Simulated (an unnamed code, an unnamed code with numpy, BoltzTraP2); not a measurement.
# Strain and the band edges of La2AsN (invented, CuAu-ordered zincblende type)

Wanted: volume and shear deformation potentials of La2AsN (invented, CuAu-ordered zincblende type), with elastic constants from the same runs. The cell was relaxed beforehand at this level; its volume lies 30.6 % under that of the starting entry.

Program: the unnamed code. Level of theory: DFT PBE, scalar-relativistic, plane waves, PAW. Results are calculated unless marked as measured.

Report form: the programs' logs are mostly left out.

## (1) The starting structure

Symmetry: P-4m2, No. 115, tetragonal system. Conventional cell: a = 4.373 Å, b = 4.373 Å, c = 6.097 Å, α = 90.00°, β = 90.00°, γ = 90.00°. Nearest to N lie 4 La at 2.46 Å. Nearest to As lie 4 La at 2.91 Å. Nearest to La lie 2 N at 2.46 Å and 2 As at 2.91 Å. Farther neighbours and most contacts between anions are not listed.

## (2) Tight relaxation

The runs that follow take small differences, which need a base closer to rest than an ordinary relaxation gives.

Contents of input.yaml:

```yaml
crystal:
  lattice:
    - [4.3730898271, 0.0, 0.0]
    - [0.0, 4.3730898271, 0.0]
    - [0.0, 0.0, 6.0965997561]
  atoms:
    - { symbol: "N", position: [0.0, 0.0, 0.0] }
    - { symbol: As, position: [0.5, 0.5, 0.5] }
    - { symbol: La, position: [0.0, 0.5, 0.1861944839] }
    - { symbol: La, position: [0.5, 0.0, 0.8138055161] }
kpoints:
  mp_grid: { grid: [8, 8, 6] }
hamiltonian:
  xc: pbe
scf:
  occupations: { method: fixed }
output:
  forces: true
  stress: true
  eigenvalues: true
  write_density: true
  write_potential: true
  elf: true
  volumetric_format: npy
relax:
  adjacent_minimum: "off"
  f_tol: 0.001
  max_steps: 60
  cell: { stress_tol: 0.01 }
```

Started as:

```sh
$ dft run input.yaml --threads 2 --pin off --max-ram 5120MiB --backend cpu --events-out ev --progress --plain --runs-dir out
```

Elapsed: 64 s, on 2 threads of AMD EPYC 7R43, shared host; peak memory 0.53 GiB.

Step by step:

| step | energy less that of the first step (eV) | largest force component (eV/Å) | pressure (GPa) | volume (Å³) |
| --- | --- | --- | --- | --- |
| 1 | 0.0000 | 0.0016 | 0.00 | 116.59 |
| 2 | 0.0000 | 0.0026 | 0.00 | 116.59 |
| 3 | 0.0000 | 0.0039 | 0.00 | 116.58 |
| 4 | 0.0000 | 0.0010 | 0.00 | 116.56 |
| 5 | 0.0000 | 0.0001 | 0.00 | 116.56 |
| 6* | 0.0000 | 0.0001 | 0.00 | 116.56 |

Relaxation steps marked * repeat the geometry before them on a plane-wave basis chosen anew for their cell, so energy and pressure can jump there.

Forces are held to the 8 operations that the run works with; a distortion that breaks them can't arise in this run.

| conventional cell, symmetrised | before | after | change |
| --- | --- | --- | --- |
| a (Å) | 4.373 | 4.381 | +0.2 % |
| b (Å) | 4.373 | 4.381 | +0.2 % |
| c (Å) | 6.097 | 6.074 | -0.4 % |
| volume (Å³/atom) | 29.15 | 29.14 | -0.0 % |

This step gave:

| Property | Result |
| --- | --- |
| free energy | -17744.7129 eV |
| pressure | -2.22e-4 GPa |
| energy per atom | -4436.1782 eV |
| volume per atom | 29.14 Å³ |
| VBM k | 0, 0, 0 |
| CBM k | 0, 0, 0 |
| gap on the ground-state mesh | 0.3645 eV |
| direct gap on the ground-state mesh | 0.3645 eV |

## (3) Curvature at the band edges

Central differences along 13 directions give the curvature at each extremum. Two step lengths are used, which the caption names.

Contents of input.yaml:

```yaml
crystal:
  lattice:
    - [4.3805266614, 0.0, 0.0]
    - [0.0, 4.3805266614, 0.0]
    - [0.0, 0.0, 6.07424587]
  atoms:
    - { symbol: "N", position: [0.0, 0.0, 0.0] }
    - { symbol: As, position: [0.5, 0.5, 0.5] }
    - { symbol: La, position: [0.0, 0.5, 0.1857241212] }
    - { symbol: La, position: [0.5, 0.0, 0.8142758788] }
kpoints:
  mp_grid: { grid: [8, 8, 6] }
hamiltonian:
  xc: pbe
scf:
  occupations: { method: gaussian, width: 0.01 }
  n_extra_bands: 10
output:
  eigenvalues: true
  eigenstates:
    kpoints:
      - [0.0, 0.0, 0.0]
      - [0.00557746, 0.0, 0.0]
      - [0.0, 0.00557746, 0.0]
      - [0.0, 0.0, 0.00773397]
      - [0.00394386, 0.00394386, 0.0]
      - [0.00394386, -0.00394386, 0.0]
      - [0.00394386, 0.0, 0.005468743]
      - [0.00394386, 0.0, -0.005468743]
      [... 151 more points cut here ...]
checkpoint:
  read: start.run
  write: ck
  compress: false
  write_wavefunctions: false
  write_every: 100000
```

The job ended after 24 s (2 threads; peak memory 0.6 GiB; 47 s of CPU time).

Numbers from this step:

* gap: 0.3646 eV
* gap on the ground-state mesh: 0.3646 eV
* direct gap on the ground-state mesh: 0.3646 eV
* least direct gap at the extrema: 0.3646 eV

Principal masses from central differences at 0.008 and 0.03 1/Å; none where several bands meet, where no mass tensor could be fitted or where the gap at the point is too small for a parabola. Band extrema:

| band | point | k1 | k2 | k3 | valleys in the zone | degeneracy | E - E_VBM (eV) | direct gap there (eV) | m1 (m_e) | m2 (m_e) | m3 (m_e) | DOS mass of one valley (m_e) | conductivity mass (m_e) | non-parabolicity (1/eV) |
| --- | --- | --- | --- | --- | --- | --- | --- | --- | --- | --- | --- | --- | --- | --- |
| conduction | Γ | 0 | 0 | 0 | 1 | 1 | 0.3646 | 0.3646 | 0.256 | 0.256 | 0.319 | 0.276 | 0.274 | - |
| valence | Γ | 0 | 0 | 0 | 1 | 2 | 0 | 0.3646 | - | - | - | - | - | - |
| valence | Γ-M 0.80 | 0.3995 | 0.3995 | 0 | 4 | 1 | -0.2016 | 1.341 | 0.883 | 1.56 | 2.14 | 1.44 | 1.34 | - |

The refined gap is 0.365 eV, within a few meV of the value on the ground-state mesh. Spin–orbit coupling is left out, and with these heavy atoms it can move the edges and change the masses.

## (4) Strained cell: uniform, +0.5 %

Uniform scaling of the cell gives the volume potentials and the stiffness against it.

The cell differs from the one that the last finished run ended in (a 4.381 → 4.402 Å, b 4.381 → 4.402 Å, c 6.074 → 6.105 Å).

Contents of input.yaml:

```yaml
crystal:
  lattice:
    - [4.4024292947, 0.0, 0.0]
    - [0.0, 4.4024292947, 0.0]
    - [0.0, 0.0, 6.1046170993]
  atoms:
    - { symbol: "N", position: [0.0, 0.0, 0.0] }
    - { symbol: As, position: [0.5, 0.5, 0.5] }
    - { symbol: La, position: [0.0, 0.5, 0.1857241212] }
    - { symbol: La, position: [0.5, 0.0, 0.8142758788] }
kpoints:
  mp_grid: { grid: [6, 6, 6] }
hamiltonian:
  xc: pbe
scf:
  occupations: { method: gaussian, width: 0.01 }
  n_extra_bands: 8
output:
  forces: true
  stress: true
  eigenvalues: true
  eigenstates: { kpoints: [[0.0, 0.0, 0.0], [0.0, 0.0, 0.0]] }
  write_potential: true
  volumetric_format: npy
relax:
  adjacent_minimum: "off"
  f_tol: 0.002
  max_steps: 30
```

The job ended after 27 s (2 threads; peak memory 0.5 GiB; 54 s of CPU time).

No atom moved by 0.005 Å in the relaxation.

From the run's Fermi level; bands 1 to 21 are filled. Levels at the listed points:

| k1 | k2 | k3 | band 19 (eV) | band 20 (eV) | band 21 (eV) | band 22 (eV) | band 23 (eV) | band 24 (eV) |
| --- | --- | --- | --- | --- | --- | --- | --- | --- |
| 0 | 0 | 0 | -1.724 | -0.1792 | -0.1792 | 0.179 | 1.71 | 2.455 |
| 0 | 0 | 0 | -1.724 | -0.1792 | -0.1792 | 0.179 | 1.71 | 2.455 |

The pressure is -0.88 GPa.

## (5) Strained cell: uniform, -0.5 %

The opposite sign, so that central differences cancel the even orders.

The cell differs from the one that the last finished run ended in (a 4.402 → 4.359 Å, b 4.402 → 4.359 Å, c 6.105 → 6.044 Å).

Changes to input.yaml since step 4:

```diff
@@ -2,5 +2,5 @@
   lattice:
-    - [4.4024292947, 0.0, 0.0]
-    - [0.0, 4.4024292947, 0.0]
-    - [0.0, 0.0, 6.1046170993]
+    - [4.3586240281, 0.0, 0.0]
+    - [0.0, 4.3586240281, 0.0]
+    - [0.0, 0.0, 6.0438746406]
   atoms:
```

Wall time 17 s (2 threads); peak memory 0.51 GiB; 34 s of CPU time.

No atom moved by 0.005 Å in the relaxation.

From the run's Fermi level; bands 1 to 21 are filled. Levels at the listed points:

| k1 | k2 | k3 | band 19 (eV) | band 20 (eV) | band 21 (eV) | band 22 (eV) | band 23 (eV) | band 24 (eV) |
| --- | --- | --- | --- | --- | --- | --- | --- | --- |
| 0 | 0 | 0 | -1.805 | -0.1858 | -0.1858 | 0.1856 | 1.701 | 2.493 |
| 0 | 0 | 0 | -1.805 | -0.1858 | -0.1858 | 0.1856 | 1.701 | 2.493 |

The pressure is 0.95 GPa.

## (6) Strained cell: along x, +0.5 %

A stretch along x gives the potentials and stresses for that axis.

The cell differs from the one that the last finished run ended in (a 4.359 → 4.402 Å, b 4.359 → 4.381 Å, c 6.044 → 6.074 Å).

Changes to input.yaml since step 5:

```diff
@@ -2,5 +2,5 @@
   lattice:
-    - [4.3586240281, 0.0, 0.0]
-    - [0.0, 4.3586240281, 0.0]
-    - [0.0, 0.0, 6.0438746406]
+    - [4.4024292947, 0.0, 0.0]
+    - [0.0, 4.3805266614, 0.0]
+    - [0.0, 0.0, 6.07424587]
   atoms:
```

It took 37 s on 2 threads; peak memory 0.56 GiB.

Hardly anything moved in the relaxation; the energy changed by under 0.2 meV an atom.

From the run's Fermi level; bands 1 to 21 are filled. Levels at the listed points:

| k1 | k2 | k3 | band 19 (eV) | band 20 (eV) | band 21 (eV) | band 22 (eV) | band 23 (eV) | band 24 (eV) |
| --- | --- | --- | --- | --- | --- | --- | --- | --- |
| 0 | 0 | 0 | -1.751 | -0.1931 | -0.1814 | 0.1814 | 1.704 | 2.459 |
| 0 | 0 | 0 | -1.751 | -0.1931 | -0.1814 | 0.1814 | 1.704 | 2.459 |

## (7) Strained cell: along x, -0.5 %

The cell differs from the one that the last finished run ended in (a 4.402 → 4.359 Å).

Changes to input.yaml since step 6:

```diff
@@ -2,3 +2,3 @@
   lattice:
-    - [4.4024292947, 0.0, 0.0]
+    - [4.3586240281, 0.0, 0.0]
     - [0.0, 4.3805266614, 0.0]
```

The job ended after 40 s (2 threads; peak memory 0.52 GiB; 79 s of CPU time).

Hardly anything moved in the relaxation; the energy changed by under 0.2 meV an atom.

From the run's Fermi level; bands 1 to 21 are filled. Levels at the listed points:

| k1 | k2 | k3 | band 19 (eV) | band 20 (eV) | band 21 (eV) | band 22 (eV) | band 23 (eV) | band 24 (eV) |
| --- | --- | --- | --- | --- | --- | --- | --- | --- |
| 0 | 0 | 0 | -1.784 | -0.1894 | -0.1773 | 0.1773 | 1.702 | 2.485 |
| 0 | 0 | 0 | -1.784 | -0.1894 | -0.1773 | 0.1773 | 1.702 | 2.485 |

## (8) Strained cell: along z, +0.5 %

A stretch along z gives the potentials and stresses for that axis.

Changes to input.yaml since step 7:

```diff
@@ -2,5 +2,5 @@
   lattice:
-    - [4.3586240281, 0.0, 0.0]
+    - [4.3805266614, 0.0, 0.0]
     - [0.0, 4.3805266614, 0.0]
-    - [0.0, 0.0, 6.07424587]
+    - [0.0, 0.0, 6.1046170993]
   atoms:
```

Elapsed: 24 s, on 2 threads; peak memory 0.5 GiB; 46 s of CPU time.

From the run's Fermi level; bands 1 to 21 are filled. Levels at the listed points:

| k1 | k2 | k3 | band 19 (eV) | band 20 (eV) | band 21 (eV) | band 22 (eV) | band 23 (eV) | band 24 (eV) |
| --- | --- | --- | --- | --- | --- | --- | --- | --- |
| 0 | 0 | 0 | -1.756 | -0.1751 | -0.1751 | 0.1749 | 1.708 | 2.482 |
| 0 | 0 | 0 | -1.756 | -0.1751 | -0.1751 | 0.1749 | 1.708 | 2.482 |

## (9) Strained cell: along z, -0.5 %

The cell differs from the one that the last finished run ended in (c 6.105 → 6.044 Å).

Changes to input.yaml since step 8:

```diff
@@ -4,3 +4,3 @@
     - [0.0, 4.3805266614, 0.0]
-    - [0.0, 0.0, 6.1046170993]
+    - [0.0, 0.0, 6.0438746406]
   atoms:
```

Run time: 21 s. Hardware: 2 threads; peak memory 0.5 GiB.

From the run's Fermi level; bands 1 to 21 are filled. Levels at the listed points:

| k1 | k2 | k3 | band 19 (eV) | band 20 (eV) | band 21 (eV) | band 22 (eV) | band 23 (eV) | band 24 (eV) |
| --- | --- | --- | --- | --- | --- | --- | --- | --- |
| 0 | 0 | 0 | -1.772 | -0.1897 | -0.1897 | 0.1895 | 1.704 | 2.466 |
| 0 | 0 | 0 | -1.772 | -0.1897 | -0.1897 | 0.1895 | 1.704 | 2.466 |

## (10) Deformation potentials

Levels of different cells share no zero. Differences between bands need none; single edges are taken against the potential at the nuclei and a deep semicore band.

This step: DFT PBE, scalar-relativistic, plane waves, PAW (unnamed code with numpy post-processing).

This step gave:

```yaml
modulus_for_uniform_scaling_voigt: 60.8 GPa
conduction_volume_potential: -1.283 eV, from the deepest semicore band
valence_volume_potential: -0.842 eV, from the deepest semicore band
longitudinal_constants: 84.4, 84.4, 56.3 GPa, along x, y and z of the run's Cartesian frame, ions relaxed
effective_acoustic_potentials: 2.35, 1.16 eV, electrons and holes, as the scattering model takes them: the volume part, with a shear part where a uniaxial potential or b and d were obtained; below cubic symmetry the r.m.s. over the strain directions that were run, each counted once
bulk_modulus: 55.6 GPa
volume_deformation_potential_of_the_gap: -0.441 eV, dE_gap/dlnV
pressure_coefficient_of_the_gap: 76.3 meV/GPa
```

Central differences at +-0.005; hydro per unit volume strain; mean over a degenerate set; potential at the nuclei: smooth potential under a Gaussian of 0.2 Å, mean over atoms; neither reference gives absolute potentials. Deformation, by row:

| strain | band | point | kx (Å⁻¹) | ky (Å⁻¹) | kz (Å⁻¹) | dE/d(strain), from the electrostatic potential at the nuclei (eV) | the same from the deepest semicore band (eV) | lowest branch less the mean (eV) | highest branch less the mean (eV) |
| --- | --- | --- | --- | --- | --- | --- | --- | --- | --- |
| hydro | conduction | Γ | 0 | 0 | 0 | 0.938 | -1.283 | - | - |
| hydro | valence | Γ | 0 | 0 | 0 | 1.379 | -0.842 | 0 | 0 |
| xx | conduction | Γ | 0 | 0 | 0 | 1.55 | -0.266 | - | - |
| xx | valence | Γ | 0 | 0 | 0 | 0.746 | -1.069 | -1.189 | 1.189 |
| zz | conduction | Γ | 0 | 0 | 0 | -0.277 | -3.308 | - | - |
| zz | valence | Γ | 0 | 0 | 0 | 2.646 | -0.386 | 0 | 0 |

One per cent more volume, by uniform scaling, moves the gap of 0.36 eV by -4 meV.

## (11) What came out

| Property | Result |
| --- | --- |
| modulus for uniform scaling (Voigt) | 60.8 GPa |
| conduction volume potential | -1.283 eV, from the deepest semicore band |
| valence volume potential | -0.842 eV, from the deepest semicore band |
| longitudinal constants | 84.4, 84.4, 56.3 GPa, along x, y and z of the run's Cartesian frame, ions relaxed |
| effective acoustic potentials | 2.35, 1.16 eV, electrons and holes, as the scattering model takes them: the volume part, with a shear part where a uniaxial potential or b and d were obtained; below cubic symmetry the r.m.s. over the strain directions that were run, each counted once |
| bulk modulus | 55.6 GPa |
| volume deformation potential of the gap | -0.441 eV, dE_gap/dlnV |
| pressure coefficient of the gap | 76.3 meV/GPa |

The gap changes by -0.44 eV per unit of uniform volume strain, and by 76 meV per GPa of hydrostatic pressure. Uniform shrinking of the cell opens the gap. Pressure strains the axes unevenly, so the pressure coefficient follows from the strain along each axis and is not the volume potential over the bulk modulus. Differences between bands need no reference. Shifts of a single edge depend on the reference, and neither one used here is absolute. Spin–orbit coupling is left out, which can shift and split bands of the heavier elements. The structure was built on a prototype and is not known to exist; its stability against other structures was not tested. Heavy hole masses rest on level differences of a few meV, which the changing plane-wave count disturbs at this cutoff; they can be off by a quarter. Below cubic symmetry pressure strains the axes unequally, so the pressure coefficient is built from the potentials along the axes and differs from −a/B.

[Launcher and loader lines and one remark on files are left out of these logs.]

[Logs are printed without paths, hosts, clocks, repeated set-up lines and the standing remarks that a program may print on its own settings, such as how far it seeks lower states.]

[Hosts, paths, dates, database ids (printed as entryN), source tags and the programs' standing remarks are cut or masked in the printed files.]
